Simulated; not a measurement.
# Pt(111) / 4.5 Å / 7 layers Ag(111) / 5.5 Å / Pt(111) under bias, part 2 of 2

How does Pt(111) / 4.5 Å / 7 layers Ag(111) / 5.5 Å / Pt(111) conduct as the bias rises, and where does the voltage fall?

unnamed code; plane-wave DFT, PBE, PAW files; density and current solved under bias between two reservoirs (Landauer), atoms on ideal sites.

So far. Step 2 (With a voltage probe of 25 meV): The biased cycles converged, and the potential of a lead differs from one period to the next by at most 27 meV, within some hundredths of an eV as wanted.

## 3. Coherent transport alone

The probe is taken away, which leaves coherent transport: elastic scattering and the film's resonances stay, the loss of phase and energy in the film goes, and states bound in the film are filled by rule, by the side they lie on.

Contents of input.yaml:

```yaml
crystal:
  lattice:
    - [2.7731313745, 0.0, 0.0]
    - [-1.3865656872, 2.4016022183, 0.0]
    - [0.0, 0.0, 84.6516743924]
  atoms:
    - { symbol: Pt, position: [0.0, 0.0, 0.0826918079] }
    - { symbol: Pt, position: [0.3333333333, 0.6666666667, 0.1094396815] }
    - { symbol: Pt, position: [0.6666666667, 0.3333333333, 0.1361875551] }
    - { symbol: Pt, position: [0.0, 0.0, 0.1629354287] }
    - { symbol: Pt, position: [0.3333333333, 0.6666666667, 0.1896833023] }
    - { symbol: Pt, position: [0.6666666667, 0.3333333333, 0.2164311759] }
    - { symbol: Pt, position: [0.0, 0.0, 0.2431790495] }
    - { symbol: Pt, position: [0.3333333333, 0.6666666667, 0.2699269231] }
    - { symbol: Pt, position: [0.6666666667, 0.3333333333, 0.2966747966] }
    - { symbol: Pt, position: [0.0, 0.0, 0.3234226702] }
    - { symbol: Pt, position: [0.3333333333, 0.6666666667, 0.3501705438] }
    - { symbol: Ag, position: [0.6666666667, 0.3333333333, 0.4033295632] }
    - { symbol: Ag, position: [0.0, 0.0, 0.4335841896] }
    - { symbol: Ag, position: [0.3333333333, 0.6666666667, 0.4638388159] }
    - { symbol: Ag, position: [0.6666666667, 0.3333333333, 0.4940934423] }
    - { symbol: Ag, position: [0.0, 0.0, 0.5243480687] }
    - { symbol: Ag, position: [0.3333333333, 0.6666666667, 0.554602695] }
    - { symbol: Ag, position: [0.6666666667, 0.3333333333, 0.5848573214] }
    - { symbol: Pt, position: [0.0, 0.0, 0.6498294562] }
    - { symbol: Pt, position: [0.3333333333, 0.6666666667, 0.6765773298] }
    - { symbol: Pt, position: [0.6666666667, 0.3333333333, 0.7033252034] }
    - { symbol: Pt, position: [0.0, 0.0, 0.7300730769] }
    - { symbol: Pt, position: [0.3333333333, 0.6666666667, 0.7568209505] }
    - { symbol: Pt, position: [0.6666666667, 0.3333333333, 0.7835688241] }
    - { symbol: Pt, position: [0.0, 0.0, 0.8103166977] }
    - { symbol: Pt, position: [0.3333333333, 0.6666666667, 0.8370645713] }
    - { symbol: Pt, position: [0.6666666667, 0.3333333333, 0.8638124449] }
    - { symbol: Pt, position: [0.0, 0.0, 0.8905603185] }
    - { symbol: Pt, position: [0.3333333333, 0.6666666667, 0.9173081921] }
kpoints:
  mp_grid: { grid: [8, 8, 1] }
hamiltonian:
  xc: pbe
scf:
  occupations: { method: fermi_dirac, width: 0.1 }
  max_iter: 80
output:
  current_voltage:
    leads: [[4, 5], [22, 23]]
    bias: [0.5]
    kmesh: [16, 16]
    de: 0.036
    electrode_ends: [10, 18]
  write_potential: true
  write_density: true
  volumetric_format: npy
```

Command:

```console
dft run input.yaml --threads 4 --pin off --max-ram 15360MiB --backend cpu --events-out ev --progress --plain --runs-dir out
```

Numbers of over 12 decimals in the logs are rounded to 6 here.

The program printed:

```text
[...]
Crystal: 29 atoms, lattice volume = 563.777 Å³
Basis set: ecut = 420 eV, 11095 PW (Γ)
Bands: 318, of which v1, the nominal top of the filled ones, is band 265 counted from 1 (264 counted from 0)
Symmetry: 6 space group operations
[...]
k-points: 10 of 64 (time reversal used)
[...]
SCF iter   1: F=—  HF=-328637.587048 eV  |F-HF|=—  |Δ(HF+E_count)|=         —  Δρ=2.71e-2  dr2=1.37e3  ethr=1.77e-3  ⟨swp⟩=6.4  Hψ=11896  notcnv=0  defer=116
[...]
SCF iter  11: F=-328636.813623 eV  HF=-328636.813623 eV  |F-HF|=3.19e-8  |Δ(HF+E_count)|=   2.27e-9  Δρ=9.34e-7  dr2=3.23e-8  ethr=1.89e-11  ⟨swp⟩=13.0  Hψ=12937  notcnv=0
SCF 1 converged in 11 iterations: F = -328636.813623 eV  dr2 = 3.23e-8
[...]
bias +0 V, iteration  1: dr2 1.51e-1 eV, mean Fermi level 16.3486 eV
bias +0 V, iteration  2: dr2 4.34e-3 eV, mean Fermi level 16.3464 eV
bias +0 V, iteration  3: dr2 2.49e-3 eV, mean Fermi level 16.3491 eV
bias +0 V, iteration  4: dr2 2.66e-4 eV, mean Fermi level 16.3486 eV
bias +0 V, iteration  5: dr2 6.91e-5 eV, mean Fermi level 16.3492 eV
bias +0 V, iteration  6: dr2 1.12e-5 eV, mean Fermi level 16.3489 eV
bias +0 V, iteration  7: dr2 2.50e-6 eV, mean Fermi level 16.3491 eV
bias +0 V, iteration  8: dr2 3.35e-7 eV, mean Fermi level 16.3489 eV
bias +0 V, iteration  9: dr2 6.68e-8 eV, mean Fermi level 16.3490 eV
bias +0.5 V, iteration  1: dr2 3.73e3 eV, mean Fermi level 16.3542 eV
bias +0.5 V, iteration  2: dr2 8.16e2 eV, mean Fermi level 16.3147 eV
bias +0.5 V, iteration  3: dr2 3.42e-1 eV, mean Fermi level 16.2978 eV
bias +0.5 V, iteration  4: dr2 8.67e-1 eV, mean Fermi level 16.2973 eV
bias +0.5 V, iteration  5: dr2 1.97e-2 eV, mean Fermi level 16.2978 eV
bias +0.5 V, iteration  6: dr2 2.88e-3 eV, mean Fermi level 16.2974 eV
bias +0.5 V, iteration  7: dr2 6.76e-5 eV, mean Fermi level 16.2975 eV
bias +0.5 V, iteration  8: dr2 2.94e-5 eV, mean Fermi level 16.2974 eV
bias +0.5 V, iteration  9: dr2 1.09e-6 eV, mean Fermi level 16.2975 eV
bias +0.5 V, iteration 10: dr2 4.30e-7 eV, mean Fermi level 16.2974 eV
bias +0.5 V, iteration 11: dr2 8.93e-8 eV, mean Fermi level 16.2975 eV
transmission: 189 of 1890 steps passed
transmission: 378 of 1890 steps passed
[...]
transmission: 1920 of 1920 steps passed
[...]
SCF converged after 11 iterations
Free energy (F): -328636.813623 eV
[...]
Internal energy: -328635.409196 eV  (E = F + TS)
E sigma→0 (E₀):  -328636.111410 eV
Entropy (-TS):   -1.404427 eV (-48.429 meV/atom)
Fermi energy:    16.344822 eV
[...]
--- Band table (eV; the first three rows and the last of 10) ---
  k-point 0: bands = [... 261 lower, 15.1222, 15.1222, 15.1227, 15.1227, 15.1338, 15.2353, 15.4325, 15.4325, ... 49 higher]
  k-point 1: bands = [... 261 lower, 15.0001, 15.0003, 15.0130, 15.0289, 15.1859, 15.1862, 15.3277, 15.3413, ... 49 higher]
  k-point 2: bands = [... 261 lower, 15.2590, 15.3778, 15.3848, 15.3924, 15.3926, 15.5550, 15.5551, 15.8379, ... 49 higher]
  k-point 9: bands = [... 261 lower, 19.1238, 19.1845, 19.3542, 19.6207, 19.9662, 20.2707, 20.2710, 20.2733, ... 49 higher]
--- Current–voltage curve ---
[...]
electrodes : end at 29.64 and 55.01 Å
  density    : 334 bands, filled at a thermal energy of 1.000e-1 eV; current at 300 K
[...]
At 0 V the conductance is 1.2184e-6 S, 1.8295e13 S/m².
  At 0.5 V, more electrons lie in bound states, which couple to no lead and are filled by their side, than have moved since 0 V: before a thin film that holds them the field can be low. See output.current_voltage.electrode_ends.
```

Wall time 7.6 min (4 threads of Intel Xeon Platinum 8259CL at 2.50GHz (Skylake/Cascade Lake), shared host); peak memory 4.4 GiB; 24 min of CPU time.

Numbers from this step:

| Quantity | Value |
| --- | --- |
| conductance at 0 V | 1.83e13 S/m² |
| conductance at 0 V per cell | 0.01573 G₀ |
| current at 0.5 V | 7.67e-7 A |
| voltage drop at 0.5 V | 0.4971 V |
| I/V at the lowest positive bias, per cell | 0.01981 G₀ |

Cell area 6.660 Å². Table of current through one cell, I by bias:

| bias (V) | current through one cell, I (μA) |
| --- | --- |
| 0.000 | 0 |
| 0.500 | 0.767 |

Curves for up to five of the biases; the window between the two Fermi levels is ±V/2. Transmission per spin, zone mean against energy, zero at the mean Fermi level; read off at these points:

| energy (eV) | 0 V | 0.5 V |
| --- | --- | --- |
| -0.540 | - | 0.00419 |
| -0.504 | - | 0.00740 |
| -0.468 | - | 0.0155 |
| -0.432 | - | 0.0146 |
| -0.396 | - | 0.0260 |
| -0.360 | - | 0.0249 |
| -0.324 | - | 0.0250 |
| -0.288 | 0.0243 | 0.0201 |
| -0.252 | 0.0232 | 0.0142 |
| -0.216 | 0.0295 | 0.0125 |
| -0.180 | 0.0281 | 0.0144 |
| -0.144 | 0.0398 | 0.0239 |
| -0.108 | 0.0180 | 0.0246 |
| -0.072 | 0.0144 | 0.0216 |
| -0.036 | 0.0220 | 0.0207 |
| 0.000 | 0.0186 | 0.0315 |
| 0.036 | 0.00917 | 0.0272 |
| 0.072 | 0.00994 | 0.0254 |
| 0.108 | 0.0196 | 0.0158 |
| 0.144 | 0.0243 | 0.0129 |
| 0.180 | 0.0297 | 0.0167 |
| 0.216 | 0.0299 | 0.0238 |
| 0.252 | 0.0235 | 0.0102 |
| 0.288 | 0.0192 | 0.0113 |
| 0.324 | - | 0.0206 |
| 0.360 | - | 0.0308 |
| 0.396 | - | 0.0363 |
| 0.432 | - | 0.0315 |
| 0.468 | - | 0.0248 |
| 0.504 | - | 0.0202 |
| 0.540 | - | 0.0172 |

Table of open channels of the leads at 0 V, zone mean by energy, zero at the Fermi level:

| energy (eV) | channels left | channels right |
| --- | --- | --- |
| -0.288 | 1.91 | 1.91 |
| -0.252 | 1.91 | 1.91 |
| -0.216 | 1.86 | 1.91 |
| -0.180 | 2 | 2 |
| -0.144 | 2.05 | 2.05 |
| -0.108 | 1.98 | 1.98 |
| -0.072 | 2 | 2 |
| -0.036 | 1.98 | 1.98 |
| 0.000 | 1.84 | 1.84 |
| 0.036 | 1.82 | 1.82 |
| 0.072 | 1.62 | 1.62 |
| 0.108 | 1.35 | 1.35 |
| 0.144 | 1.30 | 1.30 |
| 0.180 | 1.23 | 1.23 |
| 0.216 | 1.16 | 1.16 |
| 0.252 | 1.09 | 1.07 |
| 0.288 | 1.07 | 1.07 |

Table of Hartree potential energy less that at 0 V, planar mean, 0.5 V by z:

| z (Å) | Hartree potential energy less that at 0 V, planar mean, 0.5 V (eV) |
| --- | --- |
| 5 | 0.174 |
| 10 | 0.198 |
| 15 | 0.197 |
| 20 | 0.196 |
| 25 | 0.198 |
| 30 | 0.197 |
| 35 | 0.166 |
| 40 | 0.181 |
| 45 | 0.185 |
| 50 | 0.150 |
| 55 | -0.300 |
| 60 | -0.300 |
| 65 | -0.299 |
| 70 | -0.300 |
| 75 | -0.302 |
| 80 | -0.266 |

The conductance at 0 V is 1.8e13 S/m², 3.5 % under the 1.9e13 S/m² of the last finished run.

## 4. Results

| Quantity | Value |
| --- | --- |
| conductance at 0 V, with the probe | 1.9e13 S/m² |
| current density at 0.5 V, with the probe | 1.16e13 A/m² |
| voltage drop at 0.5 V, with the probe | 0.497 V |

**Reading.** With the voltage probe the junction passes 1.2e13 A/m² at 0.5 V and has a conductance of 1.9e13 S/m² at 0 V. With 0.016 G0 per surface cell the junction is in the tunnelling regime. 99.4 % of the bias falls between the cuts in the two leads at 0.5 V, the rest at the reservoirs. On every other k-point the current with the probe differs by up to 13 % (at 0.5 V), so the mesh isn't converged. On every other k-point the current without the probe differs by up to 17 % (at 0.5 V), so the mesh isn't converged. With the voltage probe the current at 0.5 V is 1.01 times that of coherent transport alone, a difference no larger than the currents' own change on the half mesh. Spin-orbit coupling is left out, which matters for Pt. Ag(111) is compressed by 4.0 % in plane to fit Pt(111), at its own atomic volume.

[Logs are printed without paths, hosts, clocks, repeated set-up lines and the standing remarks that a program may print on its own settings, such as how far it seeks lower states.]

[Hosts, paths, dates, database ids (printed as entryN), source tags and the programs' standing remarks are cut or masked in the printed files.]
